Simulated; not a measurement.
# Photoemission of NH bridging a bond of graphene in every 18 sites, part 4 of 5

Aim: core-level components, unfolded bands and work function of NH bridging a bond of graphene in every 18 sites.

DFT, PBE, plane-wave PAW, default files, scalar-relativistic.

So far, work function, upper face (eV): step 2 (the plain sheet) 4.25; step 3 (relaxation) 4.32.

In doubt: the core-hole state may not be the lowest (step 5), which bears on core levels.

## Step 4: Bands, DOS and potential (continued)

Maxima picked by a test of local sharpness, so broad peaks and shoulders can be missing; peaks within 0.45 eV of a curve's cut are left out. Valence peaks, by row, the first 40 of 57 rows:

| photon energy (eV) | binding energy (eV) | height (% of the maximum within 13 eV) | main shell | its share (%) |
| --- | --- | --- | --- | --- |
| 21.2 | 10.09 | 36.71 | C 2p | 87.91 |
| 21.2 | 9.293 | 44.21 | C 2p | 87.44 |
| 21.2 | 6.293 | 100 | C 2p | 93.28 |
| 21.2 | 2.743 | 63.34 | C 2p | 80.83 |
| 21.2 | 1.143 | 35.43 | C 2p | 86.5 |
| 150 | 20.99 | 88.57 | C 2s | 48.34 |
| 150 | 18.84 | 88.55 | C 2s | 89.64 |
| 150 | 17.49 | 88.76 | C 2s | 81.76 |
| 150 | 16.69 | 80.97 | C 2s | 78.69 |
| 150 | 14.94 | 92.14 | C 2s | 72.7 |
| 150 | 13.49 | 66.89 | C 2s | 61.84 |
| 150 | 12.14 | 74.8 | C 2s | 54.08 |
| 150 | 10.19 | 58.75 | C 2p | 48.48 |
| 150 | 9.343 | 62.01 | C 2p | 53.27 |
| 150 | 6.293 | 100 | C 2p | 79.04 |
| 150 | 2.593 | 73.19 | C 2p | 57.32 |
| 150 | 1.143 | 34.74 | C 2p | 74.74 |
| 1254 | 20.99 | 164.2 | N 2s | 49.51 |
| 1254 | 18.84 | 165.1 | C 2s | 94.72 |
| 1254 | 17.49 | 154.6 | C 2s | 91.87 |
| 1254 | 16.69 | 136.8 | C 2s | 91 |
| 1254 | 14.94 | 149.7 | C 2s | 87.15 |
| 1254 | 13.54 | 102.6 | C 2s | 78.35 |
| 1254 | 12.14 | 100 | C 2s | 78.58 |
| 1254 | 10.29 | 61.24 | C 2s | 78.9 |
| 1254 | 9.443 | 56.92 | C 2s | 75.46 |
| 1254 | 8.243 | 51.77 | C 2s | 70.48 |
| 1254 | 7.193 | 55.68 | C 2s | 53.92 |
| 1254 | 3.593 | 30.6 | C 2p | 42.8 |
| 1254 | 2.543 | 40.75 | N 2s | 46.35 |
| 1254 | 1.193 | 11.92 | C 2p | 62.88 |
| 1487 | 20.99 | 166.4 | N 2s | 49.99 |
| 1487 | 18.84 | 166.9 | C 2s | 94.83 |
| 1487 | 17.49 | 155.9 | C 2s | 92.13 |
| 1487 | 16.69 | 137.8 | C 2s | 91.33 |
| 1487 | 14.94 | 150.7 | C 2s | 87.55 |
| 1487 | 13.54 | 103.2 | C 2s | 78.79 |
| 1487 | 12.14 | 100 | C 2s | 79.44 |
| 1487 | 10.29 | 60.58 | C 2s | 80.64 |
| 1487 | 9.443 | 55.92 | C 2s | 77.67 |

From the Fermi level. Planar mean, electrostatic potential against z:

| z (Å) | planar mean, electrostatic potential (eV) |
| --- | --- |
| 0 | 4.28 |
| 1 | 4.25 |
| 2 | 4.25 |
| 3 | 4.25 |
| 4 | 4.25 |
| 5 | 4.18 |
| 6 | 1.91 |
| 7 | -26.5 |
| 8 | 0.708 |
| 9 | 2.62 |
| 10 | 4.27 |
| 11 | 4.32 |
| 12 | 4.32 |
| 13 | 4.32 |
| 14 | 4.32 |
| 15 | 4.32 |
| 16 | 4.29 |

The intensity has structure finer than the step of the table below, so its rows give means over 1 eV, whole bins alone (the curve runs from -22.9 to 1.38 eV). Peaks (eV: height): N K -6.0: 49.2, -5.2: 44.0, -2.4: 99.5, -1.1: 39.7; N K, E along x -6.0: 90.5, -5.2: 75.2, -3.0: 68.9, -1.1: 68.3; N K, E along y -3.6: 81.9, -2.4: 147; N K, E along z -21.0: 74.7, -9.4: 41.0, -2.3: 93.7; C K -15.0: 25.3, -6.5: 99.9, -1.1: 40.5.

Shapes are the site's partial DOS without matrix elements, which overweights lines from ligand s bands. Table of intensity by emission energy less the core level's binding energy, zero at the top of the filled bands on the mesh; means over each step; 7 of 8 lines; values in % of the unpolarised maximum:

| emission energy less the core level's binding energy (eV) | N K | N K, E along x | N K, E along y | N K, E along z | C K | C K, E along x | C K, E along y |
| --- | --- | --- | --- | --- | --- | --- | --- |
| -22 | 0.404 | 0.0619 | 0.120 | 1.03 | 0.186 | 0.248 | 0.197 |
| -21 | 12.4 | 0.961 | 2.79 | 33.5 | 4.98 | 6.83 | 4.54 |
| -20 | 0.495 | 0.0936 | 0.165 | 1.23 | 0.340 | 0.468 | 0.399 |
| -19 | 0.823 | 0.570 | 0.695 | 1.20 | 4.81 | 7.03 | 6.54 |
| -18 | 0.816 | 0.848 | 0.959 | 0.641 | 9.55 | 13.8 | 13.9 |
| -17 | 1.40 | 1.82 | 1.86 | 0.509 | 14.3 | 21.1 | 20.1 |
| -16 | 1.03 | 1.39 | 1.43 | 0.264 | 14.2 | 20.7 | 20.7 |
| -15 | 2.85 | 3.80 | 3.88 | 0.873 | 20.0 | 28.9 | 28.7 |
| -14 | 3.72 | 3.31 | 4.28 | 3.57 | 16.0 | 23.1 | 22.5 |
| -13 | 6.77 | 5.09 | 7.46 | 7.75 | 22.6 | 29.6 | 35.7 |
| -12 | 12.9 | 8.39 | 11.7 | 18.4 | 29.4 | 43.8 | 42.4 |
| -11 | 13.1 | 7.46 | 10.9 | 21.0 | 24.6 | 36.4 | 36.1 |
| -10 | 16.5 | 10.0 | 14.1 | 25.4 | 33.7 | 49.5 | 49.4 |
| -9 | 20.5 | 12.1 | 18.3 | 31.1 | 37.9 | 54.1 | 55.3 |
| -8 | 24.2 | 21.0 | 22.7 | 29.0 | 49.6 | 66.2 | 67.0 |
| -7 | 29.6 | 33.5 | 26.9 | 28.6 | 88.2 | 89.9 | 92.6 |
| -6 | 38.7 | 64.2 | 34.8 | 17.2 | 90.8 | 89.4 | 89.4 |
| -5 | 37.8 | 62.1 | 37.7 | 13.7 | 72.3 | 60.7 | 60.8 |
| -4 | 33.0 | 37.6 | 50.9 | 10.6 | 61.0 | 45.6 | 44.6 |
| -3 | 63.2 | 57.0 | 96.9 | 35.8 | 52.8 | 19.6 | 21.4 |
| -2 | 55.7 | 34.7 | 79.7 | 52.8 | 32.2 | 5.34 | 4.30 |
| -1 | 23.0 | 38.4 | 19.0 | 11.7 | 25.1 | 2.44 | 1.42 |
| 0 | 1.74 | 2.72 | 1.61 | 0.872 | 3.23 | 0.380 | 0.344 |

Sums over each group's atoms; left-over states aren't shared out by site. Site centres, by row:

| group | element | shell | occupied states | centre of occupied part (eV) | centre up to the window's top (eV) |
| --- | --- | --- | --- | --- | --- |
| centre | C | 2s | 3.621 | -14.87 | -14.38 |
| centre | C | 2p | 12.01 | -8.117 | -6.473 |
| centre | H | 1s | 0.6898 | -11.07 | -3.761 |
| centre | N | 2s | 1.441 | -14.04 | -11.98 |
| centre | N | 2p | 3.928 | -6.128 | -4.749 |
| next shell | C | 2s | 8.173 | -14.57 | -14.46 |
| next shell | C | 2p | 27.5 | -7.439 | -5.505 |
| far | C | 2s | 4.534 | -14.57 | -14.49 |
| far | C | 2p | 15.25 | -7.458 | -5.558 |

The spectra weight each projected shell by its atomic cross section (Dirac–Hartree–Slater) and angular factor, for unpolarised light with the analyser at 45° from the beam. Broadening, on top of any smearing of the DOS itself: a Gaussian of 0.45 eV and a Lorentzian of 0.2 eV plus 0 times the binding energy (full widths), Fermi edge at 300 K. Each atom is damped by exp[−depth/(λ cos θ)], θ = 0° from the normal, λ from the universal curve. Curves are cut 10 eV under the photon energy, above any shell that the free atom's threshold puts out of reach, or at the lower edge of the window: 10.7 eV at 21.2 eV, 22.9 eV at 150 eV, 22.9 eV at 1253.6 eV, 22.9 eV at 1486.7 eV and 22.9 eV at 8047.8 eV. Dipole terms alone, which is rough above 3 keV; no background, satellites or final-state effects.

Share of each shell in the spectrum's area (%), by photon energy:

| shell | 21.2 eV | 150 eV | 1253.6 eV | 1486.7 eV | 8047.8 eV |
| --- | --- | --- | --- | --- | --- |
| C 2s | 1.1 | 42.0 | 73.9 | 75.3 | 82.3 |
| C 2p | 89.6 | 44.3 | 11.6 | 10.1 | 2.2 |
| N 2s | 0.0 | 5.7 | 12.2 | 12.5 | 15.1 |
| N 2p | 8.8 | 7.8 | 2.3 | 2.1 | 0.5 |

States with weight above 0.08 nearest the zero at K of the zone, within the window kept, -9.9 to 3.9 eV (levels that the program groups as degenerate share a row):

| E (eV) | weight, total | spin |
| --- | --- | --- |
| -2.76 | 0.11 | down |
| -2.76 | 0.11 | up |
| -0.86 | 0.29 | down |
| -0.86 | 0.29 | up |
| 0.00 | 0.47 | down |
| 0.00 | 0.47 | up |
| 0.11 | 0.48 | down |
| 0.11 | 0.48 | up |
| 1.24 | 0.35 | down |
| 1.24 | 0.35 | up |

The largest force component on a free atom is 0.011 eV/Å, so the atoms are at rest for these settings too. The starting moments died away, so the state found is non-magnetic.

## Step 5: Core levels by total-energy differences

XPS shifts tell sites apart. Each chosen atom gets a core hole in a self-consistent pass of its own.

input.yaml

```yaml
crystal:
  lattice:
    - [7.401, 0.0, 0.0]
    - [-3.7005, 6.4094540134, 0.0]
    - [0.0, 0.0, 16.3694551925]
  atoms:
    - { symbol: H, position: [0.3325389562, 0.9490243854, 0.5515305678], spin: 0.3 }
    - { symbol: N_h, position: [0.3325189151, 0.8210741239, 0.5271208387], spin: 0.3 }
    - { symbol: C_h, position: [0.8879759585, 0.438120351, 0.4237157303] }
    - { symbol: C, position: [0.1076690216, 0.8856305137, 0.430231945], spin: 0.3 }
    - { symbol: C, position: [0.5561712266, 0.4397720157, 0.4251922131] }
    - { symbol: C, position: [0.5573484259, 0.1104667634, 0.4302160268], spin: 0.3 }
    - { symbol: C, position: [0.4454059753, 0.5518042508, 0.4285924601], spin: 0.3 }
    - { symbol: C_h, position: [0.1070341893, 0.5443606105, 0.4303264982], spin: 0.3 }
    - { symbol: C, position: [0.2196124913, 0.4389111382, 0.4285936669] }
    - { symbol: C, position: [0.2197405131, 0.1041290271, 0.4282669381] }
    - { symbol: C, position: [0.1088455645, 0.2161139372, 0.4251951531] }
    - { symbol: C, position: [0.2132043446, 0.7679952549, 0.4491298885], spin: 0.3 }
    - { symbol: C, position: [0.7765397553, 0.5498523866, 0.424396654] }
    - { symbol: C, position: [0.7769701198, 0.2171882538, 0.4237721478], spin: 0.3 }
    - { symbol: C, position: [0.8880569059, 0.7727304201, 0.4237781601] }
    - { symbol: C_h, position: [0.557983607, 0.769834636, 0.4302987171], spin: 0.3 }
    - { symbol: C_h, position: [0.4518231389, 0.8872980966, 0.4491084032], spin: 0.3 }
    - { symbol: C, position: [0.4452727951, 0.2168943065, 0.4282684848], spin: 0.3 }
    - { symbol: C, position: [0.7770487462, 0.8826602249, 0.4237011769], spin: 0.3 }
    - { symbol: C, position: [0.8884802866, 0.1058276127, 0.4243890843] }
magnetization:
  spin_polarized: true
kpoints:
  mp_grid: { grid: [6, 6, 1] }
scf:
  occupations: { method: fermi_dirac, width: 0.03 }
  n_extra_bands: 16
hamiltonian:
  xc: pbe
  pseudopotentials: { kind: paw }
output:
  forces: true
  write_potential: true
  volumetric_format: []
  core_levels: { shells: { C_h: "1s", N_h: "1s" }, counted_from: conduction_bottom }
efield:
  axis: 3
  dipole_correction: true
```

Started as:

```
$ dft run input.yaml --threads 4 --pin off --max-ram 12288MiB --backend cpu --events-out ev --progress --plain --runs-dir out
```

Numbers of over 12 decimals in the logs are rounded to 6 here.

Log:

```text
[...]
Crystal: 20 atoms, lattice volume = 776.508 Å³
Basis set: ecut = 420 eV, 15175 PW (Γ), exchange–correlation on 100×100×240 points (8 copies of the dense FFT grid, shifted against one another)
Bands: 55, of which v1, the nominal top of the filled ones, is band 39 counted from 1 (38 counted from 0)
Symmetry: 1 space group operations
k-points: 20 of 36 (time reversal used)
[...]
Starting moments: Σ|m| = 3.6 μB on 12 of 20 sites
[...]
SCF iter   1: F=—  HF=-4924.424278 eV  |F-HF|=—  |Δ(HF+E_count)|=         —  Δρ=3.49e-2 (↑2.82e-2 ↓3.49e-2)  dr2=2.66e1  dr2_m=4.77e-1  M=0.046 μB ∫|m|=0.456 μB  β_m=0.30  ethr=3.10e-3  p=0.000 e·Å  D=1.86e-9 V/Å  ΔV_dip=-0.00 eV  dr2_dipole=1.43e-3  V_vac-E_F(+/−)=8.24/8.24 eV  ⟨swp⟩=15.5  Hψ=15179  notcnv=0  defer=91
[...]
SCF iter  20: F=-4914.326051 eV  HF=-4914.326051 eV  |F-HF|=2.73e-12  |Δ(HF+E_count)|=  2.09e-11  Δρ=7.97e-8 (↑6.53e-8 ↓7.97e-8)  dr2=4.61e-11  dr2_m=3.12e-11  M=0.000 μB ∫|m|=0.000 μB  ethr=1.00e-12  p=-0.017 e·Å  D=-4.02e-3 V/Å  ΔV_dip=0.07 eV  dr2_dipole=2.18e-12  V_vac-E_F(+/−)=4.32/4.25 eV  ⟨swp⟩=5.3  Hψ=11685  notcnv=0
SCF 1 converged in 20 iterations: F = -4914.326051 eV  dr2 = 4.61e-11
[...]
── core hole 1/5: 1s of N_h 1 ──
── 1s of N_h 1: 397.934 eV over the cell without the hole, in 11 iterations ──
── core hole 2/5: 1s of C_h 2 ──
── 1s of C_h 2: 283.750 eV over the cell without the hole, in 13 iterations ──
── core hole 3/5: 1s of C_h 7 ──
── 1s of C_h 7: 283.390 eV over the cell without the hole, in 13 iterations ──
── core hole 4/5: 1s of C_h 15 ──
── 1s of C_h 15: 283.390 eV over the cell without the hole, in 13 iterations ──
── core hole 5/5: 1s of C_h 16 ──
── 1s of C_h 16: 285.125 eV over the cell without the hole, in 12 iterations ──
SCF converged after 20 iterations
Magnetization: 0.0000 μB (39.0000 up, 39.0000 down)
Absolute magnetization: 0.0000 μB (∫|ρ↑−ρ↓|, with the PAW one-centre terms)
[...]
Per-site moments (μB) at R_I (Å): [(1.436107537903971e-7, 0.423943), (-2.668606688831373e-7, 0.423943), (-2.0750054523961023e-7, 0.580972), (7.820217455621816e-8, 0.577905), (-8.774602406400449e-7, 0.582657), (-3.648009680881271e-7, 0.577914), (8.13205409641227e-7, 0.576668), (2.4839996712212293e-9, 0.576665), (1.1891551568971455e-8, 0.576665), (-4.289799337857744e-8, 0.577905), (-4.5754706281045526e-7, 0.582649), (5 [...]
Free energy (F): -4914.326051 eV
[...]
Internal energy: -4914.324761 eV  (E = F + TS)
E sigma→0 (E₀):  -4914.325406 eV
Entropy (-TS):   -0.001290 eV (-0.065 meV/atom)
Fermi energy:    -1.821199 eV
Dipole field:    D = -0.004016 V/Å  (p = -0.017232 e·Å, saw-weighted, corrected)
Work function:   Φ+ = 4.3207 eV   Φ− = 4.2550 eV
[...]
--- Forces (eV/Å), atoms counted from 1 ---
  atom   1  H      -0.00264695     0.00504866     0.00133143
  atom   2  N_h     0.00921622    -0.01066536     0.00118085
  atom   3  C_h     0.00212256     0.00545105     0.00469634
  atom   4  C      -0.00387990    -0.00468838    -0.00069070
  atom   5  C       0.00402914     0.00247916     0.00678135
  atom   6  C       0.00612981     0.00215305     0.00056080
  atom   7  C      -0.00126571     0.00962958    -0.00160734
  atom   8  C_h     0.00494376    -0.00470998    -0.00546888
  atom   9  C      -0.00710617     0.00578886     0.00089723
  atom  10  C      -0.00380707    -0.00075913    -0.00233048
  atom  11  C      -0.00318718    -0.00249212     0.00535961
  atom  12  C      -0.00105207     0.00120577     0.00012044
  atom  13  C      -0.00061676     0.00556762    -0.00517541
  atom  14  C       0.00027286    -0.00710895    -0.00112787
  atom  15  C       0.00331100    -0.00520596    -0.00135586
  atom  16  C_h     0.00240133    -0.00667287    -0.00237048
  atom  17  C_h    -0.00348622     0.00114073     0.00369323
  atom  18  C       0.00384266     0.00257288    -0.00425266
  atom  19  C      -0.00552807    -0.00090735     0.00480621
  atom  20  C      -0.00369340     0.00217331    -0.00506299
  max |Σ_I F_I| component: 1.52e-5 eV/Å
--- Band table (eV; the first three rows and the last of 40) ---
  k-point 0 ↑: bands = [... 35 lower, -4.9226, -4.6350, -2.7432, -1.8781, -1.7643, -0.6371, 1.3609, 1.5434, ... 12 higher]
  k-point 1 ↑: bands = [... 35 lower, -4.9203, -4.5076, -3.0821, -2.3593, -1.3099, -0.3674, 1.3236, 1.5673, ... 12 higher]
  k-point 2 ↑: bands = [... 35 lower, -4.7591, -4.3704, -3.6814, -2.9658, -0.7918, 0.1198, 0.8042, 1.0589, ... 12 higher]
  k-point 19 ↓: bands = [... 35 lower, -4.4468, -4.2717, -4.0756, -3.3497, -0.4330, 0.1775, 0.6582, 0.6845, ... 12 higher]
--- Core levels from the conduction bottom, as differences alone (as output.core_levels.counted_from types it; a hole's nearest image at 7.4 Å) ---
  atom         alike  shell      binding/eV   shift/eV difference/eV images/eV   SCF
  N_h 1            1     1s               –     +0.000       397.934         –    11
  C_h 2            1     1s               –     +0.000       283.750         –    13
  C_h 7            1     1s               –     -0.360       283.390         –    13
  C_h 15           1     1s               –     -0.360       283.390         –    13
  C_h 16           1     1s               –     +1.375       285.125         –    12
  the dataset of N_h with a 1s hole: scattering error 0.002 eV (0.002 eV in the local channel); free atom: scalar-relativistic, large and small components
  the dataset of C_h with a 1s hole: scattering error 0.003 eV (0.001 eV in the local channel); free atom: scalar-relativistic, large and small components
  N_h 1 1s: seeded_moment_not_kept, stability_check_not_made
  C_h 2 1s: seeded_moment_not_kept, stability_check_not_made
  C_h 7 1s: stability_check_not_made
  C_h 15 1s: stability_check_not_made
  C_h 16 1s: seeded_moment_not_kept, stability_check_not_made
```

Elapsed: 9.3 min, on 4 threads of Arm Neoverse V2, shared host; peak memory 2.2 GiB; 37 min of CPU time.

Each level is the free energy with the hole less that without it. The electron stays in the lowest empty state, so these are excitation energies, not binding energies. The hole's nearest image is 7.4 Å away.

| atom | region | shell | level (eV) | shift (eV) | potential at nucleus, shift (V) | j lines (eV) | doubts |
| --- | --- | --- | --- | --- | --- | --- | --- |
| N2 | 1.0 Å from H1 | 1s | 397.93 | - | +0.00 | - | seeded moment not kept, stability check not made |
| C3 | 4.1 Å from H1 | 1s | 283.75 | -1.37 | -1.23 | - | seeded moment not kept, stability check not made |
| C8 | 3.3 Å from H1 | 1s | 283.39 | -1.73 | -1.27 | - | stability check not made |
| C16 | 3.3 Å from H1 | 1s | 283.39 | -1.73 | -1.27 | - | stability check not made |
| C17 | 2.0 Å from H1 | 1s | 285.12 | +0.00 | +0.00 | - | seeded moment not kept, stability check not made |

Shifts count from the last listed atom of each element. With the electron kept in the cell, its attraction to the hole differs by site and enters these shifts. A higher potential at the nucleus binds core electrons more tightly, so that column is a rough initial-state shift.

The C 1s lines of the listed atoms alone (other atoms of the cell aren't counted), as Gaussians 0.5 eV wide, no depth weighting. Table of intensity by C 1s level; read off at these points:

| C 1s level (eV) | intensity (%) |
| --- | --- |
| 282.40 | 0.00168 |
| 282.60 | 0.0863 |
| 282.80 | 1.84 |
| 283.00 | 16.2 |
| 283.20 | 60.0 |
| 283.40 | 98.4 |
| 283.46 | 99.9 |
| 283.60 | 87.6 |
| 283.80 | 56.0 |
| 284.00 | 23.3 |
| 284.20 | 4.70 |
| 284.40 | 0.537 |
| 284.60 | 2.08 |
| 284.80 | 13.6 |
| 285.00 | 36.7 |
| 285.12 | 43.6 |
| 285.20 | 41.0 |
| 285.40 | 18.9 |
| 285.60 | 3.58 |
| 285.80 | 0.281 |
| 286.00 | 0.00908 |

No moment survives the cycle: this start ends non-magnetic.

(Part 4 of 5 ends here.)

[Logs are printed without paths, hosts, clocks, repeated set-up lines and the standing remarks that a program may print on its own settings, such as how far it seeks lower states.]

[Hosts, paths, dates, database ids (printed as entryN), source tags and the programs' standing remarks are cut or masked in the printed files.]

[Maps of the electrostatic potential energy from the program leave out the sawtooth potential of an applied field or a dipole correction, so their vacuum need not be flat; work functions include it.]
